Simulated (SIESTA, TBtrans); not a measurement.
# Transport through 13 atomic layers of GaAs(001), As-terminated, between Pt(100) leads (relaxed at zero bias, lead layers held)

A study of how the conductance of 13 atomic layers of GaAs(001), As-terminated, between Pt(100) leads (relaxed at zero bias, lead layers held) changes with the level of theory. The current runs along the third cell vector; the first and last atoms are layers of the leads.

Program: SIESTA 5.4.2 and TBtrans 5.4.2. Level of theory: PBE, numerical atomic orbitals (DZP), PseudoDojo norm-conserving files converted to PSML; other levels are named step by step, in the first sound run; inputs show where later runs differ. Results are calculated unless marked as measured.

Most raw output is cut from this account.

## Step 1: The starting structure

The cell holds 39 atoms: 26 Pt, 7 As and 6 Ga. Cell: a = 3.970 Å, b = 3.970 Å, c = 44.887 Å, α = 90.0°, β = 90.0°, γ = 90.0°. Regions: left electrode layer, 8 atoms (8 Pt); scattering region, 23 atoms (10 Pt, 7 As and 6 Ga); right electrode layer, 8 atoms (8 Pt). The structure's axis is c.

## Step 2: Relaxation with the leads held

The cell was put together by a script, and a conductance hangs on how the channel binds, so the channel relaxes first, in a cell of fixed length. The input lists the atoms that are held; the electrode layers are among them, since they must match the electrode run.

Contents of RELAX.fdf:

```
SystemLabel RELAX
NumberOfAtoms 39
NumberOfSpecies 3
%block ChemicalSpeciesLabel
  1 78 Pt
  2 33 As
  3 31 Ga
%endblock ChemicalSpeciesLabel
LatticeConstant 1.0 Ang
%block LatticeVectors
  3.970000 0.000000 0.000000
  0.000000 3.970000 0.000000
  0.000000 0.000000 44.886653
%endblock LatticeVectors
AtomicCoordinatesFormat Ang
%block AtomicCoordinatesAndAtomicSpecies
  0.000000 0.000000 0.992500 1
  1.985000 1.985000 0.992500 1
  1.985000 0.000000 2.977500 1
  0.000000 1.985000 2.977500 1
  0.000000 0.000000 4.962500 1
  1.985000 1.985000 4.962500 1
  1.985000 0.000000 6.947500 1
  0.000000 1.985000 6.947500 1
  0.000000 0.000000 8.932500 1
  1.985000 1.985000 8.932500 1
  1.985000 0.000000 10.917500 1
  0.000000 1.985000 10.917500 1
  0.000000 0.000000 12.642804 2
  1.985000 0.000000 14.110808 3
  1.985000 1.985000 15.578812 2
  0.000000 1.985000 17.046816 3
  0.000000 0.000000 18.514819 2
  1.985000 0.000000 19.982823 3
  1.985000 1.985000 21.450827 2
  0.000000 1.985000 22.918830 3
  0.000000 0.000000 24.386834 2
  1.985000 0.000000 25.854838 3
  1.985000 1.985000 27.322842 2
  0.000000 1.985000 28.790845 3
  0.000000 0.000000 30.258849 2
  1.985000 0.000000 31.984153 1
  0.000000 1.985000 31.984153 1
  0.000000 0.000000 33.969153 1
  1.985000 1.985000 33.969153 1
  1.985000 0.000000 35.954153 1
  0.000000 1.985000 35.954153 1
  0.000000 0.000000 37.939153 1
  1.985000 1.985000 37.939153 1
  1.985000 0.000000 39.924153 1
  0.000000 1.985000 39.924153 1
  0.000000 0.000000 41.909153 1
  1.985000 1.985000 41.909153 1
  1.985000 0.000000 43.894153 1
  0.000000 1.985000 43.894153 1
%endblock AtomicCoordinatesAndAtomicSpecies
XC.Functional GGA
XC.Authors PBE
PAO.BasisSize DZP
PAO.EnergyShift 0.01 Ry
PAO.SplitNorm 0.15
Mesh.Cutoff 200 Ry
ElectronicTemperature 1200 K
Spin non-polarized
MaxSCFIterations 100
SCF.MustConverge false
SCF.DM.Tolerance 0.001
SCF.H.Tolerance 0.01 eV
SCF.Mixer.Method Pulay
SCF.Mixer.Weight 0.1
SCF.Mixer.History 8
WriteMullikenPop 1
%block kgrid.MonkhorstPack
  4 0 0 0.0
  0 4 0 0.0
  0 0 1 0.0
%endblock kgrid.MonkhorstPack
MD.TypeOfRun Broyden
MD.Steps 14
MD.MaxForceTol 0.1 eV/Ang
MD.MaxDispl 0.15 Ang
Geometry.Must.Converge false
WriteForces true
WriteMDXmol true
%block Geometry.Constraints
  atom [1 -- 8]
  atom [32 -- 39]
%endblock Geometry.Constraints
```

Command:

```
> OMP_NUM_THREADS=1 mpirun -n 8 siesta RELAX.fdf > relax.out
```

It took 19 min on 8 MPI ranks of Arm Neoverse N1, shared host; peak memory 1.9 GiB.

Step by step:

| step | energy less that of the first step (eV) |
| --- | --- |
| 1 | 0.0000 |
| 2 | -0.1520 |
| 3 | -0.3312 |
| 4 | -0.3379 |
| 5 | -0.3577 |
| 6 | -0.3599 |

The atoms that moved most (Å):

| atom | dx | dy | dz | length |
| --- | --- | --- | --- | --- |
| As25 | 0.000 | 0.000 | 0.091 | 0.091 |
| Pt12 | 0.000 | 0.000 | 0.090 | 0.090 |
| As13 | 0.000 | 0.000 | -0.090 | 0.090 |
| Pt26 | 0.000 | 0.000 | -0.088 | 0.088 |
| Pt27 | 0.000 | 0.000 | 0.087 | 0.087 |
| Pt11 | 0.000 | 0.000 | -0.084 | 0.084 |
| Pt29 | 0.000 | 0.000 | 0.050 | 0.050 |
| Pt10 | 0.000 | 0.000 | -0.042 | 0.042 |

The relaxed structure:

```xyz
39
Lattice="3.9700 0.0000 0.0000 0.0000 3.9700 0.0000 0.0000 0.0000 44.8867" Properties=species:S:1:pos:R:3 pbc="T T T"
Pt    0.0000    0.0000    0.9925
Pt    1.9850    1.9850    0.9925
Pt    1.9850    0.0000    2.9775
Pt    0.0000    1.9850    2.9775
Pt    0.0000    0.0000    4.9625
Pt    1.9850    1.9850    4.9625
Pt    1.9850    0.0000    6.9475
Pt    0.0000    1.9850    6.9475
Pt    0.0000    0.0000    8.9398
Pt    1.9850    1.9850    8.8906
Pt    1.9850    0.0000   10.8336
Pt    0.0000    1.9850   11.0075
As    0.0000    0.0000   12.5532
Ga    1.9850    0.0000   14.1517
As    1.9850    1.9850   15.6034
Ga    0.0000    1.9850   17.0754
As    0.0000    0.0000   18.5274
Ga    1.9850    0.0000   19.9895
As    1.9850    1.9850   21.4506
Ga    0.0000    1.9850   22.9118
As    0.0000    0.0000   24.3738
Ga    1.9850    0.0000   25.8259
As    1.9850    1.9850   27.2979
Ga    0.0000    1.9850   28.7503
As    0.0000    0.0000   30.3497
Pt    1.9850    0.0000   31.8962
Pt    0.0000    1.9850   32.0712
Pt    0.0000    0.0000   33.9668
Pt    1.9850    1.9850   34.0192
Pt    1.9850    0.0000   35.9754
Pt    0.0000    1.9850   35.9552
Pt    0.0000    0.0000   37.9392
Pt    1.9850    1.9850   37.9392
Pt    1.9850    0.0000   39.9242
Pt    0.0000    1.9850   39.9242
Pt    0.0000    0.0000   41.9092
Pt    1.9850    1.9850   41.9092
Pt    1.9850    0.0000   43.8942
Pt    0.0000    1.9850   43.8942
```

This step gave:

```
free energy                            : -125043.2349 eV
Fermi energy                           : -2.682 eV
orbitals                               : 728
largest force component on a free atom : 0.05577 eV/Å
geometry steps                         : 7
```

The path lists 6 of the run's 7 geometries; the energy of the last one is missing from the table. From the first geometry to the last the energy changes by -0.365 eV.

## Step 3: One principal layer of the lead

This step: PBE, numerical atomic orbitals (DZP), PseudoDojo norm-conserving files converted to PSML; periodic bulk run (SIESTA 5.4.2).

System of this step: principal layer of the lead. The cell holds 8 atoms: 8 Pt. Cell: a = 3.970 Å, b = 3.970 Å, c = 7.940 Å, α = 90.0°, β = 90.0°, γ = 90.0°. The structure's axis is c.

The half-infinite leads enter through self-energies, which come from the Hamiltonian of one bulk principal layer. This run also gives the lead's Fermi level, to which the junction is matched.

Contents of ELEC.fdf:

```
SystemLabel ELEC
NumberOfAtoms 8
NumberOfSpecies 3
%block ChemicalSpeciesLabel
  1 78 Pt
  2 33 As
  3 31 Ga
%endblock ChemicalSpeciesLabel
LatticeConstant 1.0 Ang
%block LatticeVectors
  3.970000 0.000000 0.000000
  0.000000 3.970000 0.000000
  0.000000 0.000000 7.940000
%endblock LatticeVectors
AtomicCoordinatesFormat Ang
%block AtomicCoordinatesAndAtomicSpecies
  0.000000 0.000000 0.992500 1
  1.985000 1.985000 0.992500 1
  1.985000 0.000000 2.977500 1
  0.000000 1.985000 2.977500 1
  0.000000 0.000000 4.962500 1
  1.985000 1.985000 4.962500 1
  1.985000 0.000000 6.947500 1
  0.000000 1.985000 6.947500 1
%endblock AtomicCoordinatesAndAtomicSpecies
XC.Functional GGA
XC.Authors PBE
PAO.BasisSize DZP
PAO.EnergyShift 0.01 Ry
PAO.SplitNorm 0.15
Mesh.Cutoff 300 Ry
ElectronicTemperature 300 K
Spin non-polarized
MaxSCFIterations 200
SCF.MustConverge true
SCF.DM.Tolerance 0.0001
SCF.H.Tolerance 0.001 eV
SCF.Mixer.Method Pulay
SCF.Mixer.Weight 0.05
SCF.Mixer.History 10
WriteMullikenPop 1
%block kgrid.MonkhorstPack
  8 0 0 0.0
  0 8 0 0.0
  0 0 12 0.0
%endblock kgrid.MonkhorstPack
Diag.ParallelOverK true
TS.HS.Save true
TS.DE.Save true
```

Command:

```
> OMP_NUM_THREADS=1 mpirun -n 8 siesta ELEC.fdf > periodic.lead.out
```

It took 24 s on 8 MPI ranks; peak memory 1.6 GiB.

This step gave:

```yaml
free_energy: -28419.9113 eV
fermi_energy: -2.060 eV
orbitals: 152
largest_coupling_past_the_next_principal_layer: 0 eV
```

SIESTA lists orbital radii in bohr. The longest on the lead's atoms, 6.39 bohr, is 3.38 Å, so two such orbitals overlap up to 6.77 Å; the nearest atoms of layers two apart are 10.12 Å apart. The projectors of the pseudopotentials let the Hamiltonian reach a little farther than the overlap.

The open system couples each principal layer to its neighbours alone. The stored Hamiltonian has no element past the next layer.

## Step 4: The junction at zero bias, case PBE, DZP, periodic

This step: PBE, numerical atomic orbitals (DZP), PseudoDojo norm-conserving files converted to PSML; periodic run of the junction (SIESTA 5.4.2).

System of this step: 13 atomic layers of GaAs(001), As-terminated, between Pt(100) leads as built, then relaxed. The cell holds 39 atoms: 26 Pt, 7 As and 6 Ga. Its edges and angles: a = 3.970 Å, b = 3.970 Å, c = 44.887 Å, α = 90.0°, β = 90.0°, γ = 90.0°. Regions: left electrode layer, 8 atoms (8 Pt); scattering region, 23 atoms (10 Pt, 7 As and 6 Ga); right electrode layer, 8 atoms (8 Pt). The structure's axis is c.

The junction runs as a periodic cell, and its Hamiltonian is saved for the transmission.

Contents of DEV.fdf:

```
SystemLabel DEV
NumberOfAtoms 39
NumberOfSpecies 3
%block ChemicalSpeciesLabel
  1 78 Pt
  2 33 As
  3 31 Ga
%endblock ChemicalSpeciesLabel
LatticeConstant 1.0 Ang
%block LatticeVectors
  3.970000 0.000000 0.000000
  0.000000 3.970000 0.000000
  0.000000 0.000000 44.886653
%endblock LatticeVectors
AtomicCoordinatesFormat Ang
%block AtomicCoordinatesAndAtomicSpecies
  0.000000 0.000000 0.992500 1
  1.985000 1.985000 0.992500 1
  1.985000 0.000000 2.977500 1
  0.000000 1.985000 2.977500 1
  0.000000 0.000000 4.962500 1
  1.985000 1.985000 4.962500 1
  1.985000 0.000000 6.947500 1
  0.000000 1.985000 6.947500 1
  0.000000 0.000000 8.939768 1
  1.985000 1.985000 8.890615 1
  1.985000 0.000000 10.833559 1
  0.000000 1.985000 11.007470 1
  -0.000000 -0.000000 12.553160 2
  1.985000 -0.000000 14.151730 3
  1.985000 1.985000 15.603436 2
  0.000000 1.985000 17.075446 3
  -0.000000 -0.000000 18.527397 2
  1.985000 -0.000000 19.989507 3
  1.985000 1.985000 21.450567 2
  -0.000000 1.985000 22.911775 3
  -0.000000 0.000000 24.373824 2
  1.985000 0.000000 25.825944 3
  1.985000 1.985000 27.297933 2
  0.000000 1.985000 28.750297 3
  0.000000 -0.000000 30.349736 2
  1.985000 0.000000 31.896224 1
  0.000000 1.985000 32.071157 1
  -0.000000 0.000000 33.966754 1
  1.985000 1.985000 34.019206 1
  1.985000 -0.000000 35.975390 1
  0.000000 1.985000 35.955211 1
  0.000000 0.000000 37.939153 1
  1.985000 1.985000 37.939153 1
  1.985000 0.000000 39.924153 1
  0.000000 1.985000 39.924153 1
  0.000000 0.000000 41.909153 1
  1.985000 1.985000 41.909153 1
  1.985000 0.000000 43.894153 1
  0.000000 1.985000 43.894153 1
%endblock AtomicCoordinatesAndAtomicSpecies
XC.Functional GGA
XC.Authors PBE
PAO.BasisSize DZP
PAO.EnergyShift 0.01 Ry
PAO.SplitNorm 0.15
Mesh.Cutoff 300 Ry
ElectronicTemperature 300 K
Spin non-polarized
MaxSCFIterations 200
SCF.MustConverge true
SCF.DM.Tolerance 0.0001
SCF.H.Tolerance 0.001 eV
SCF.Mixer.Method Pulay
SCF.Mixer.Weight 0.05
SCF.Mixer.History 10
WriteMullikenPop 1
%block kgrid.MonkhorstPack
  8 0 0 0.0
  0 8 0 0.0
  0 0 2 0.0
%endblock kgrid.MonkhorstPack
%block TS.Elecs
  Left
  Right
%endblock TS.Elecs
%block TS.Elec.Left
  HS ELEC.TSHS
  DM-init bulk
  chemical-potential Left
  semi-inf-direction -A3
  electrode-position 1
  bulk true
  Eta 0.0001 eV
  Out-of-core false
  tbt.Out-of-core false
%endblock TS.Elec.Left
%block TS.Elec.Right
  HS ELEC.TSHS
  DM-init bulk
  chemical-potential Right
  semi-inf-direction +A3
  electrode-position end -1
  bulk true
  Eta 0.0001 eV
  Out-of-core false
  tbt.Out-of-core false
%endblock TS.Elec.Right
%block TS.ChemPots
  Left
  Right
%endblock TS.ChemPots
%block TS.ChemPot.Left
  mu V/2
  contour.eq
    begin
      C-Left
      T-Left
    end
%endblock TS.ChemPot.Left
%block TS.Contour.C-Left
  part circle
  from -120.0 eV + V/2 to -10 kT + V/2
  points 40
  method g-legendre
%endblock TS.Contour.C-Left
%block TS.Contour.T-Left
  part tail
  from prev to inf
  points 10
  method g-fermi
%endblock TS.Contour.T-Left
%block TS.ChemPot.Right
  mu -V/2
  contour.eq
    begin
      C-Right
      T-Right
    end
%endblock TS.ChemPot.Right
%block TS.Contour.C-Right
  part circle
  from -120.0 eV - V/2 to -10 kT - V/2
  points 40
  method g-legendre
%endblock TS.Contour.C-Right
%block TS.Contour.T-Right
  part tail
  from prev to inf
  points 10
  method g-fermi
%endblock TS.Contour.T-Right
TS.Elecs.Neglect.Principal true
TS.Contours.Eq.Pole 2.5 eV
%block TS.Contours.nEq
  neq
%endblock TS.Contours.nEq
%block TS.Contour.nEq.neq
  part line
  from -|V|/2 - 5 kT to |V|/2 + 5 kT
  delta 0.02 eV
  method mid-rule
%endblock TS.Contour.nEq.neq
Diag.ParallelOverK true
SaveElectrostaticPotential true
DM.UseSaveDM true
SolutionMethod diagon
TS.HS.Save true
```

Command:

```
> OMP_NUM_THREADS=1 mpirun -n 8 siesta DEV.fdf > periodic.scf0.out
```

Wall time 25 min (8 MPI ranks); peak memory 2.8 GiB.

This step gave:

```
free energy  : -125042.7514 eV
Fermi energy : -2.681 eV
orbitals     : 728
lead step    : -0.003602 eV
```

This run is periodic; the leads' self-energies come in only at the next step. Counted from each run's Fermi level, the end layer's on-site energies lie 0.0036 eV from those of the bulk electrode, a small step on average.

## Step 5: T(E) at 0 V, case PBE, DZP, periodic

This step: PBE, numerical atomic orbitals (DZP), PseudoDojo norm-conserving files converted to PSML; Hamiltonian of the periodic cell between leads' self-energies (TBtrans 5.4.2).

T(E) comes from the Green function of the saved Hamiltonian with both leads attached, energy by energy.

Contents of TBT.fdf:

```
TS.Voltage 0 eV
TBT.HS DEV.TSHS
%block TBT.k
  14 0 0 0.0
  0 14 0 0.0
  0 0 1 0.0
%endblock TBT.k
%block TBT.Contour.line
  from -1.02 eV to 1.02 eV
  delta 0.04 eV
  method mid-rule
%endblock TBT.Contour.line
TBT.T.Bulk true
TBT.DOS.Gf true
TBT.T.Eig 0
TBT.Elecs.Eta 0.0001 eV
%include DEV.fdf
```

Command:

```
> OMP_NUM_THREADS=1 mpirun -n 8 tbtrans TBT.fdf > periodic.tbt0.out
```

It took 7.5 min on 8 MPI ranks; peak memory 0.48 GiB.

This step gave:

```yaml
transmission_at_the_fermi_level: 0.03645
open_channels_of_the_lead: 4.118
conductance: 0.03299 G₀
conductance_per_area: 1.62e13 S/m²
```

One spin. Table of transmission by energy, zero at the Fermi level:

energy (eV), transmission and a bar from the least value:
```
   -1.000      0.059 ########
   -0.920      0.051 ######
   -0.840      0.073 ##########
   -0.800      0.053 ######
   -0.720      0.022 #
   -0.600      0.020 
   -0.520      0.019 
   -0.440      0.018 
   -0.320      0.022 #
   -0.240      0.031 ##
   -0.160      0.023 #
   -0.080      0.044 #####
   -0.040      0.028 ##
    0.000      0.036 ###
    0.040      0.030 ##
    0.160      0.049 ######
    0.240      0.038 ####
    0.320      0.044 #####
    0.440      0.041 ####
    0.520      0.054 #######
    0.600      0.075 ###########
    0.720      0.092 ##############
    0.800      0.107 #################
    0.920      0.142 #######################
    1.000      0.177 ##############################
```

At the mean Fermi level; k in fractions of b1, b2. Transmission by k, the first 40 of 100 rows:

| k1 | k2 | weight | t |
| --- | --- | --- | --- |
| -0.4286 | 0 | 0.0102 | 0.1097 |
| -0.3571 | 0 | 0.0102 | 0.06722 |
| -0.2857 | 0 | 0.0102 | 0.04905 |
| -0.2143 | 0 | 0.0102 | 0.07844 |
| -0.1429 | 0 | 0.0102 | 0.03061 |
| -0.07143 | 0 | 0.0102 | 0.2966 |
| 0 | 0 | 0.005102 | 0.5293 |
| 0.5 | 0 | 0.005102 | 0.06575 |
| -0.4286 | 0.07143 | 0.0102 | 0.07618 |
| -0.3571 | 0.07143 | 0.0102 | 0.05443 |
| -0.2857 | 0.07143 | 0.0102 | 0.01647 |
| -0.2143 | 0.07143 | 0.0102 | 0.09484 |
| -0.1429 | 0.07143 | 0.0102 | 0.1798 |
| -0.07143 | 0.07143 | 0.0102 | 0.007034 |
| 0 | 0.07143 | 0.0102 | 0.2864 |
| 0.07143 | 0.07143 | 0.0102 | 0.007034 |
| 0.1429 | 0.07143 | 0.0102 | 0.1798 |
| 0.2143 | 0.07143 | 0.0102 | 0.09484 |
| 0.2857 | 0.07143 | 0.0102 | 0.01647 |
| 0.3571 | 0.07143 | 0.0102 | 0.05443 |
| 0.4286 | 0.07143 | 0.0102 | 0.07618 |
| 0.5 | 0.07143 | 0.0102 | 0.02783 |
| -0.4286 | 0.1429 | 0.0102 | 0.001771 |
| -0.3571 | 0.1429 | 0.0102 | 0.001311 |
| -0.2857 | 0.1429 | 0.0102 | 0.002132 |
| -0.2143 | 0.1429 | 0.0102 | 0.002864 |
| -0.1429 | 0.1429 | 0.0102 | 0.04466 |
| -0.07143 | 0.1429 | 0.0102 | 0.239 |
| 0 | 0.1429 | 0.0102 | 0.0308 |
| 0.07143 | 0.1429 | 0.0102 | 0.239 |
| 0.1429 | 0.1429 | 0.0102 | 0.04466 |
| 0.2143 | 0.1429 | 0.0102 | 0.002864 |
| 0.2857 | 0.1429 | 0.0102 | 0.002132 |
| 0.3571 | 0.1429 | 0.0102 | 0.001311 |
| 0.4286 | 0.1429 | 0.0102 | 0.001771 |
| 0.5 | 0.1429 | 0.0102 | 6.97e-4 |
| -0.4286 | 0.2143 | 0.0102 | 7.60e-6 |
| -0.3571 | 0.2143 | 0.0102 | 4.53e-5 |
| -0.2857 | 0.2143 | 0.0102 | 9.07e-4 |
| -0.2143 | 0.2143 | 0.0102 | 0.001575 |

Mulliken DOS an atom, one spin over height of the atomic layer and energy from the Fermi level.

Ten even steps from '0' (0.01 states/eV) to '9' (1.19 states/eV), each cell a mean:
```
111000000000001110
111000000000001111
111000000000001111
111000000000001111
111000000000001111
333200000000011111
211000000000001121
321100000000011234
431100000000011344
531000000000001356
731100000000011368
741100000000011479
840100000000010479
851100000000011589
740100000000010477
741100000000010466
740000000000000466
740100000000010466
640000000000000464
540000000000000454
540000000000000454
540000000000001565
```
Columns: height of the atomic layer (Å) from 8.92 to 36.0 (not evenly spaced); rows upwards: energy from the Fermi level (eV) from -1 to 1.

One spin. The open channels of the lead by energy, zero at the Fermi level:

| energy (eV) | open channels of the lead |
| --- | --- |
| -1.000 | 3.94 |
| -0.920 | 3.94 |
| -0.880 | 3.98 |
| -0.800 | 3.92 |
| -0.720 | 4.00 |
| -0.640 | 4.12 |
| -0.600 | 4.26 |
| -0.520 | 4.26 |
| -0.440 | 4.26 |
| -0.360 | 4.38 |
| -0.320 | 4.53 |
| -0.240 | 4.79 |
| -0.160 | 4.99 |
| -0.120 | 4.89 |
| -0.040 | 4.44 |
| 0.000 | 4.12 |
| 0.040 | 3.74 |
| 0.120 | 3.07 |
| 0.160 | 2.80 |
| 0.240 | 2.45 |
| 0.320 | 2.37 |
| 0.360 | 1.88 |
| 0.440 | 1.87 |
| 0.520 | 1.58 |
| 0.600 | 1.62 |
| 0.640 | 1.70 |
| 0.720 | 1.78 |
| 0.800 | 1.70 |
| 0.880 | 1.70 |
| 0.920 | 1.70 |
| 1.000 | 1.70 |

One spin; device region. Table of density of states, device by energy, zero at the Fermi level; read off at these points:

| energy (eV) | density of states, device (states/eV) |
| --- | --- |
| -1.000 | 7.69 |
| -0.960 | 7.66 |
| -0.880 | 7.16 |
| -0.840 | 7.40 |
| -0.800 | 6.94 |
| -0.720 | 6.69 |
| -0.680 | 7.07 |
| -0.640 | 7.38 |
| -0.560 | 8.34 |
| -0.520 | 7.83 |
| -0.440 | 7.77 |
| -0.400 | 7.94 |
| -0.360 | 8.36 |
| -0.280 | 9.21 |
| -0.240 | 10.6 |
| -0.200 | 10.2 |
| -0.120 | 8.71 |
| -0.080 | 8.87 |
| -0.040 | 8.51 |
| 0.000 | 9.85 |
| 0.040 | 7.60 |
| 0.080 | 7.53 |
| 0.120 | 6.93 |
| 0.200 | 5.69 |
| 0.240 | 6.07 |
| 0.280 | 6.09 |
| 0.360 | 4.08 |
| 0.400 | 3.31 |
| 0.440 | 2.91 |
| 0.480 | 6.36 |
| 0.520 | 2.56 |
| 0.560 | 2.64 |
| 0.640 | 3.26 |
| 0.680 | 3.00 |
| 0.720 | 2.86 |
| 0.800 | 2.46 |
| 0.840 | 3.10 |
| 0.880 | 2.49 |
| 0.960 | 2.59 |
| 1.000 | 2.62 |

The conductance is 0.0330 G0. By hand: With G0 = 2e²/h = 77.48 µS, G = 0.0330 × 77.48 µS = 2.56 µS, a resistance of 391 kΩ a cell. Per area that is a resistance of 0.0617 Ω µm². The largest transmission lies at normal incidence, 0.53.

(Continued in part 2 of 2.)

[Logs are printed without paths, hosts, clocks, repeated set-up lines and the standing remarks that a program may print on its own settings, such as how far it seeks lower states.]

[Hosts, paths, dates, database ids (printed as entryN), source tags and the programs' standing remarks are cut or masked in the printed files.]
